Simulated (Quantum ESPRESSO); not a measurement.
# Magnetic state of VSe2 from several starts

Wanted: the moments of VSe2 and the energy of each order that was tried.

Main program and level: Quantum ESPRESSO 7.5; PBEsol; plane waves with GBRV 1.5 PBEsol potentials, no spin-orbit coupling.

The database entry behind the starting cell differs from later determinations by our own check (c about 0.5 % long), so it need not match the best structure at ambient conditions.

## Step 1: The starting structure

Symmetry: P-3m1, No. 164, trigonal system. The conventional cell has a = 3.355 Å, b = 3.355 Å, c = 6.134 Å, α = 90.00°, β = 90.00°, γ = 120.00°. Nearest to V lie 6 Se at 2.47 Å. Nearest to Se lie 3 V at 2.47 Å. Farther neighbours and most contacts between anions are not listed.

The cell comes from the Crystallography Open Database.

## Step 2: Run 1 (ferro +)

The signs are those of the starting moments on the seeded atoms, the atoms that are given a moment.

pw.in reads:

```
&CONTROL
  calculation = 'scf'
  prefix = 'pwscf'
  outdir = './tmp'
  pseudo_dir = './pseudo'
  disk_io = 'nowf'
/
&SYSTEM
  ibrav = 0
  nat = 3
  ntyp = 2
  ecutwfc = 40
  ecutrho = 280
  nbnd = 21
  occupations = 'smearing'
  smearing = 'fd'
  degauss = 0.00367493
  nspin = 2
  starting_magnetization(1) = 0.1538
  starting_magnetization(2) = 0
/
&ELECTRONS
  conv_thr = 6d-09
  electron_maxstep = 150
  mixing_beta = 0.3
/
ATOMIC_SPECIES
V      50.9415 v_pbesol_v1.4.uspp.F.UPF
Se     78.9710 se_pbesol_v1.uspp.F.UPF
CELL_PARAMETERS bohr
   6.3400311481    0.0000000000    0.0000000000
  -3.1700155741    5.4906280351    0.0000000000
   0.0000000000    0.0000000000   11.5915800485
ATOMIC_POSITIONS crystal
V       0.0000000000    0.0000000000    0.0000000000
Se      0.3333333333    0.6666666667    0.2500000000
Se      0.6666666667    0.3333333333    0.7500000000
K_POINTS automatic
8 8 4 0 0 0
```

Run with:

```console
> OMP_NUM_THREADS=1 mpirun -n 2 pw.x -nk 2 -in pw.in > pw.out
```

The log of the run:

```text
Program PWSCF v.7.5 starts

     Message from routine setup:
     using ibrav=0 with symmetry is DISCOURAGED, use correct ibrav instead

     K-points division:     npool     =       2
     Subspace diagonalization in iterative solution of the eigenvalue problem:

     G-vector sticks info
     --------------------
     sticks:   dense  smooth     PW     G-vecs:    dense   smooth      PW
     Sum         769     439    139                31933    13817    2335

     Using Slab Decomposition

     bravais-lattice index     =            0
     lattice parameter (alat)  =       6.3400  a.u.
     unit-cell volume          =     403.5116 (a.u.)^3
     number of atoms/cell      =            3
     number of atomic types    =            2
     number of electrons       =        25.00
     number of Kohn-Sham states=           21
     kinetic-energy cutoff     =      40.0000  Ry
     charge density cutoff     =     280.0000  Ry
     scf convergence threshold =      6.0E-09
     mixing beta               =       0.3000
     number of iterations used =            8  plain     mixing
     Exchange-correlation= SLA  PW   PSX  PSC
                           (   1   4  10   8   0   0   0)

     celldm(1)=   6.340031  celldm(2)=   0.000000  celldm(3)=   0.000000
     celldm(4)=   0.000000  celldm(5)=   0.000000  celldm(6)=   0.000000

     crystal axes: (cart. coord. in units of alat)
               a(1) = (   1.000000   0.000000   0.000000 )
               a(2) = (  -0.500000   0.866025   0.000000 )
               a(3) = (   0.000000   0.000000   1.828316 )

     reciprocal axes: (cart. coord. in units 2 pi/alat)
               b(1) = (  1.000000  0.577350 -0.000000 )
               b(2) = (  0.000000  1.154701  0.000000 )
               b(3) = (  0.000000 -0.000000  0.546951 )

     PseudoPot. # 1 for V  read from file:
     v_pbesol_v1.4.uspp.F.UPF
     Pseudo is Ultrasoft + core correction, Zval = 13.0
     Generated by new atomic code, or converted to UPF format
     Using radial grid of  853 points,  6 beta functions with:
                l(1) =   0
                l(2) =   0
                l(3) =   1
                l(4) =   1
                l(5) =   2
                l(6) =   2
     Q(r) pseudized with  8 coefficients,  rinner =    1.100   1.100   1.100
                                                       1.100   1.100

     PseudoPot. # 2 for Se read from file:
     se_pbesol_v1.uspp.F.UPF
     Pseudo is Ultrasoft + core correction, Zval =  6.0
     Generated by new atomic code, or converted to UPF format
     Using radial grid of  877 points,  6 beta functions with:
                l(1) =   0
                l(2) =   0
                l(3) =   1
                l(4) =   1
                l(5) =   2
                l(6) =   2
     Q(r) pseudized with  8 coefficients,  rinner =    1.300   1.300   1.300
                                                       1.300   1.300

     atomic species   valence    mass     pseudopotential
     V                13.00    50.94150     V ( 1.00)
     Se                6.00    78.97100     Se( 1.00)

     Starting magnetic structure
     atomic species   magnetization
     V               0.154
     Se              0.000

     12 Sym. Ops., with inversion, found

   Cartesian axes

     site n.     atom                  positions (alat units)
         1        V      tau(   1) = (   0.0000000   0.0000000   0.0000000  )
         2        Se     tau(   2) = (  -0.0000000   0.5773503   0.4570790  )
         3        Se     tau(   3) = (   0.5000000   0.2886751   1.3712370  )

     number of k points=    35  Fermi-Dirac smearing, width (Ry)=  0.0037
                       cart. coord. in units 2pi/alat
        k(    1) = (   0.0000000   0.0000000   0.0000000), wk =   0.0039062
        k(    2) = (   0.0000000   0.0000000   0.1367379), wk =   0.0078125
        k(    3) = (   0.0000000   0.0000000  -0.2734757), wk =   0.0039062
        k(    4) = (   0.0000000   0.1443376   0.0000000), wk =   0.0234375
        k(    5) = (   0.0000000   0.1443376   0.1367379), wk =   0.0234375
        [... 30 further k-points ...]

     Dense  grid:    31933 G-vectors     FFT dimensions: (  36,  36,  64)

     Smooth grid:    13817 G-vectors     FFT dimensions: (  25,  25,  48)

     Generating pointlists ...
     new r_m :   0.3038 (alat units)  1.9258 (a.u.) for type    1
     new r_m :   0.3038 (alat units)  1.9258 (a.u.) for type    2

     Initial potential from superposition of free atoms

     starting charge      24.9987, renormalised to      25.0000

     negative rho (up, down):  5.426E-04 3.960E-04
     Starting wfcs are   18 randomized atomic wfcs +    3 random wfcs

     Self-consistent Calculation

     iteration #  1     ecut=    40.00 Ry     beta= 0.30
     Davidson diagonalization with overlap
     ethr =  1.00E-02,  avg # of iterations =  5.0

     Threshold (ethr) on eigenvalues was too large:
     Diagonalizing with lowered threshold

     Davidson diagonalization with overlap
     ethr =  5.02E-04,  avg # of iterations =  1.5

     negative rho (up, down):  4.501E-04 5.379E-04

     total energy              =    -231.71732294 Ry
     estimated scf accuracy    <       0.12959455 Ry

     total magnetization       =     0.99 Bohr mag/cell
     absolute magnetization    =     1.49 Bohr mag/cell

     iteration #  2     ecut=    40.00 Ry     beta= 0.30
     Davidson diagonalization with overlap
     ethr =  5.18E-04,  avg # of iterations =  2.3

     negative rho (up, down):  4.472E-04 5.936E-04

     total energy              =    -231.72218500 Ry
     estimated scf accuracy    <       0.15475057 Ry

     total magnetization       =     0.86 Bohr mag/cell
     absolute magnetization    =     1.27 Bohr mag/cell

     iteration #  3     ecut=    40.00 Ry     beta= 0.30
     Davidson diagonalization with overlap
     ethr =  5.18E-04,  avg # of iterations =  1.1

     negative rho (up, down):  3.677E-04 7.072E-04

     total energy              =    -231.74157517 Ry
     estimated scf accuracy    <       0.02786780 Ry

     total magnetization       =     0.91 Bohr mag/cell
     absolute magnetization    =     1.41 Bohr mag/cell

     [... further iterations left out ...]

     iteration # 10     ecut=    40.00 Ry     beta= 0.30
     Davidson diagonalization with overlap
     ethr =  4.16E-07,  avg # of iterations =  1.7

     negative rho (up, down):  3.991E-04 7.347E-04

     total energy              =    -231.74849982 Ry
     estimated scf accuracy    <       0.00000515 Ry

     total magnetization       =     0.60 Bohr mag/cell
     absolute magnetization    =     0.78 Bohr mag/cell

     iteration # 11     ecut=    40.00 Ry     beta= 0.30
     Davidson diagonalization with overlap
     ethr =  2.06E-08,  avg # of iterations =  4.8

     negative rho (up, down):  3.989E-04 7.349E-04

     total energy              =    -231.74850771 Ry
     estimated scf accuracy    <       0.00000016 Ry

     total magnetization       =     0.59 Bohr mag/cell
     absolute magnetization    =     0.76 Bohr mag/cell

     iteration # 12     ecut=    40.00 Ry     beta= 0.30
     Davidson diagonalization with overlap
     ethr =  6.26E-10,  avg # of iterations =  3.0

     negative rho (up, down):  3.987E-04 7.349E-04

     total energy              =    -231.74850782 Ry
     estimated scf accuracy    <       0.00000007 Ry

     total magnetization       =     0.59 Bohr mag/cell
     absolute magnetization    =     0.76 Bohr mag/cell

     iteration # 13     ecut=    40.00 Ry     beta= 0.30
     Davidson diagonalization with overlap
     ethr =  2.69E-10,  avg # of iterations =  2.1

     negative rho (up, down):  3.986E-04 7.350E-04

     Magnetic moment per site  (integrated on atomic sphere of radius R)
     atom   1 (R=0.304)  charge= 10.9331  magn=  0.5612
     atom   2 (R=0.304)  charge=  3.6552  magn= -0.0278
     atom   3 (R=0.304)  charge=  3.6552  magn= -0.0278

     End of self-consistent calculation

     [... lines left out ...]
     the Fermi energy is     8.8211 ev

!    total energy              =    -231.74850791 Ry
     estimated scf accuracy    <          4.2E-09 Ry
     smearing contrib. (-TS)   =      -0.00090480 Ry
     internal energy E=F+TS    =    -231.74760310 Ry

     The total energy is F=E-TS. E is the sum of the following terms:
     one-electron contribution =    -110.88436607 Ry
     hartree contribution      =      64.72068296 Ry
     xc contribution           =     -78.28994871 Ry
     ewald contribution        =    -107.29397128 Ry

     total magnetization       =     0.59 Bohr mag/cell
     absolute magnetization    =     0.76 Bohr mag/cell

     convergence has been achieved in  13 iterations

=------------------------------------------------------------------------------=
   JOB DONE.
=------------------------------------------------------------------------------=
```

Elapsed: 13 s, on 2 MPI ranks of AMD EPYC 9R45, shared host; peak memory 0.28 GiB; 26 s of CPU time.

Spin moment in the atom's sphere by atom:

```csv
atom,spin moment in the atom's sphere (μB)
V1,0.561
Se2,-0.028
Se3,-0.028
```

Numbers from this step:

```yaml
smearing_term_ts: 0.01231 eV
magnetization: 0.591 μB
absolute_magnetization: 0.761 μB
final_state: ferromagnetic
```

## Step 3: Run 2, typed as antiferro q=(0,1/2,1/2) +−

This order needs a doubled cell of 6 atoms. The wavevector q is in fractions of the reciprocal vectors of the crystal's primitive cell, as the cells of these inputs are built from it; moments change sign between cells as cos(2π q·R).

pw.in reads:

```
&CONTROL
  calculation = 'scf'
  prefix = 'pwscf'
  outdir = './tmp'
  pseudo_dir = './pseudo'
  disk_io = 'nowf'
/
&SYSTEM
  ibrav = 0
  nat = 6
  ntyp = 3
  ecutwfc = 40
  ecutrho = 280
  nbnd = 35
  occupations = 'smearing'
  smearing = 'fd'
  degauss = 0.00367493
  nspin = 2
  starting_magnetization(1) = 0.1538
  starting_magnetization(2) = -0.1538
  starting_magnetization(3) = 0
/
&ELECTRONS
  conv_thr = 1.2d-08
  electron_maxstep = 150
  mixing_beta = 0.3
/
ATOMIC_SPECIES
V1     50.9415 v_pbesol_v1.4.uspp.F.UPF
V2     50.9415 v_pbesol_v1.4.uspp.F.UPF
Se     78.9710 se_pbesol_v1.uspp.F.UPF
CELL_PARAMETERS bohr
   6.3400311481    0.0000000000    0.0000000000
  -6.3400311481   10.9812560701    0.0000000000
  -3.1700155741    5.4906280351   11.5915800485
ATOMIC_POSITIONS crystal
V1      0.0000000000    0.0000000000    0.0000000000
V2      0.0000000000    0.5000000000    0.0000000000
Se      0.3333333333    0.2083333333    0.2500000000
Se      0.3333333333    0.7083333333    0.2500000000
Se      0.6666666667    0.7916666666    0.7500000000
Se      0.6666666667    0.2916666666    0.7500000000
K_POINTS automatic
8 4 4 0 0 0
```

The log of the run:

```text
[banner, memory and clock lines left out]
Program PWSCF v.7.5 starts

     Message from routine setup:
     using ibrav=0 with symmetry is DISCOURAGED, use correct ibrav instead

     bravais-lattice index     =            0
     lattice parameter (alat)  =       6.3400  a.u.
     unit-cell volume          =     807.0233 (a.u.)^3
     number of atoms/cell      =            6
     number of atomic types    =            3
     number of electrons       =        50.00
     number of Kohn-Sham states=           35
     kinetic-energy cutoff     =      40.0000  Ry
     charge density cutoff     =     280.0000  Ry
     scf convergence threshold =      1.2E-08
     mixing beta               =       0.3000
     number of iterations used =            8  plain     mixing
     Exchange-correlation= SLA  PW   PSX  PSC
                           (   1   4  10   8   0   0   0)

     celldm(1)=   6.340031  celldm(2)=   0.000000  celldm(3)=   0.000000
     celldm(4)=   0.000000  celldm(5)=   0.000000  celldm(6)=   0.000000

     crystal axes: (cart. coord. in units of alat)
               a(1) = (   1.000000   0.000000   0.000000 )
               a(2) = (  -1.000000   1.732051   0.000000 )
               a(3) = (  -0.500000   0.866025   1.828316 )

     reciprocal axes: (cart. coord. in units 2 pi/alat)
               b(1) = (  1.000000  0.577350  0.000000 )
               b(2) = (  0.000000  0.577350 -0.273476 )
               b(3) = (  0.000000 -0.000000  0.546951 )

     PseudoPot. # 1 for V  read from file:
     v_pbesol_v1.4.uspp.F.UPF
     Pseudo is Ultrasoft + core correction, Zval = 13.0

     PseudoPot. # 2 for V  read from file:
     v_pbesol_v1.4.uspp.F.UPF
     Pseudo is Ultrasoft + core correction, Zval = 13.0

     PseudoPot. # 3 for Se read from file:
     se_pbesol_v1.uspp.F.UPF
     Pseudo is Ultrasoft + core correction, Zval =  6.0

     atomic species   valence    mass     pseudopotential
     V1               13.00    50.94150     V ( 1.00)
     V2               13.00    50.94150     V ( 1.00)
     Se                6.00    78.97100     Se( 1.00)

     Starting magnetic structure
     atomic species   magnetization
     V1              0.154
     V2             -0.154
     Se              0.000

      4 Sym. Ops., with inversion, found

   Cartesian axes

     site n.     atom                  positions (alat units)
         1        V1     tau(   1) = (   0.0000000   0.0000000   0.0000000  )
         2        V2     tau(   2) = (  -0.5000000   0.8660254   0.0000000  )
         3        Se     tau(   3) = (  -0.0000000   0.5773503   0.4570790  )
         4        Se     tau(   4) = (  -0.5000000   1.4433757   0.4570790  )
         5        Se     tau(   5) = (  -0.5000000   2.0207259   1.3712370  )
         6        Se     tau(   6) = (   0.0000000   1.1547005   1.3712370  )

     number of k points=    56  Fermi-Dirac smearing, width (Ry)=  0.0037
                       cart. coord. in units 2pi/alat
        k(    1) = (   0.0000000   0.0000000   0.0000000), wk =   0.0078125
        k(    2) = (   0.0000000   0.0000000   0.1367379), wk =   0.0156250
        k(    3) = (   0.0000000   0.0000000  -0.2734757), wk =   0.0078125
        k(    4) = (   0.0000000   0.1443376  -0.0683689), wk =   0.0156250
        k(    5) = (   0.0000000   0.1443376  -0.3418446), wk =   0.0156250
        [... 51 further k-points ...]

     Dense  grid:    63885 G-vectors     FFT dimensions: (  36,  72,  72)

     Smooth grid:    27601 G-vectors     FFT dimensions: (  25,  54,  54)

     Generating pointlists ...
     new r_m :   0.3038 (alat units)  1.9258 (a.u.) for type    1
     new r_m :   0.3038 (alat units)  1.9258 (a.u.) for type    2
     new r_m :   0.3038 (alat units)  1.9258 (a.u.) for type    3

     Initial potential from superposition of free atoms

     starting charge      49.9975, renormalised to      50.0000

     negative rho (up, down):  8.344E-04 8.344E-04
     Starting wfcs are   36 randomized atomic wfcs

     Self-consistent Calculation

     iteration #  1     ecut=    40.00 Ry     beta= 0.30
     Davidson diagonalization with overlap
     ethr =  1.00E-02,  avg # of iterations =  4.7

     Threshold (ethr) on eigenvalues was too large:
     Diagonalizing with lowered threshold

     Davidson diagonalization with overlap
     ethr =  4.98E-04,  avg # of iterations =  1.6

     negative rho (up, down):  8.711E-04 8.711E-04

     total energy              =    -463.42481262 Ry
     estimated scf accuracy    <       0.26792771 Ry

     total magnetization       =     0.00 Bohr mag/cell
     absolute magnetization    =     2.77 Bohr mag/cell

     iteration #  2     ecut=    40.00 Ry     beta= 0.30
     Davidson diagonalization with overlap
     ethr =  5.36E-04,  avg # of iterations =  2.9

     negative rho (up, down):  9.192E-04 9.192E-04

     total energy              =    -463.43464117 Ry
     estimated scf accuracy    <       0.39989764 Ry

     total magnetization       =     0.00 Bohr mag/cell
     absolute magnetization    =     2.16 Bohr mag/cell

     [... further iterations left out ...]

     iteration # 20     ecut=    40.00 Ry     beta= 0.30
     Davidson diagonalization with overlap
     ethr =  1.35E-10,  avg # of iterations =  4.1

     negative rho (up, down):  1.011E-03 1.010E-03

     total energy              =    -463.49571283 Ry
     estimated scf accuracy    <       0.00000003 Ry

     total magnetization       =    -0.00 Bohr mag/cell
     absolute magnetization    =     0.00 Bohr mag/cell

     iteration # 21     ecut=    40.00 Ry     beta= 0.30
     Davidson diagonalization with overlap
     ethr =  5.55E-11,  avg # of iterations =  2.2

     negative rho (up, down):  1.011E-03 1.010E-03

     Magnetic moment per site  (integrated on atomic sphere of radius R)
     atom   1 (R=0.304)  charge= 10.9327  magn=  0.0001
     atom   2 (R=0.304)  charge= 10.9327  magn= -0.0013
     atom   3 (R=0.304)  charge=  3.6522  magn=  0.0000
     atom   4 (R=0.304)  charge=  3.6522  magn=  0.0000
     atom   5 (R=0.304)  charge=  3.6522  magn=  0.0000
     atom   6 (R=0.304)  charge=  3.6522  magn=  0.0000

     End of self-consistent calculation

     Number of k-points >= 100: set verbosity='high' to print the bands.

     the Fermi energy is     8.8075 ev

!    total energy              =    -463.49571287 Ry
     estimated scf accuracy    <          8.3E-09 Ry
     smearing contrib. (-TS)   =      -0.00363455 Ry
     internal energy E=F+TS    =    -463.49207832 Ry

     The total energy is F=E-TS. E is the sum of the following terms:
     one-electron contribution =    -221.76455246 Ry
     hartree contribution      =     129.41071361 Ry
     xc contribution           =    -156.55029692 Ry
     ewald contribution        =    -214.58794255 Ry

     total magnetization       =    -0.00 Bohr mag/cell
     absolute magnetization    =     0.00 Bohr mag/cell

     convergence has been achieved in  21 iterations
```

Wall time 2.1 min (2 MPI ranks); peak memory 0.6 GiB; 4.1 min of CPU time.

Spin moment in the atom's sphere by atom:

| atom | spin moment in the atom's sphere (μB) |
| --- | --- |
| V1 | 0.0001 |
| V2 | -0.0013 |
| Se3 | 0.0000 |
| Se4 | 0.0000 |
| Se5 | 0.0000 |
| Se6 | 0.0000 |

Numbers from this step:

```yaml
smearing_term_ts: 0.04945 eV
magnetization: 0 μB
absolute_magnetization: 0 μB
final_state: non-magnetic
```

(Part 1 of 2 ends here.)

[Logs and program files are shortened in this print: banners, set-up blocks, solver, clock and traceback lines can be left out without a mark of their own.]

[Logs are printed without paths, hosts, clocks, repeated set-up lines and the standing remarks that a program may print on its own settings, such as how far it seeks lower states.]

[Hosts, paths, dates, database ids (printed as entryN), source tags and the programs' standing remarks are cut or masked in the printed files.]

[Where a cell is said to come from a database of computed structures, the database is the Materials Project.]
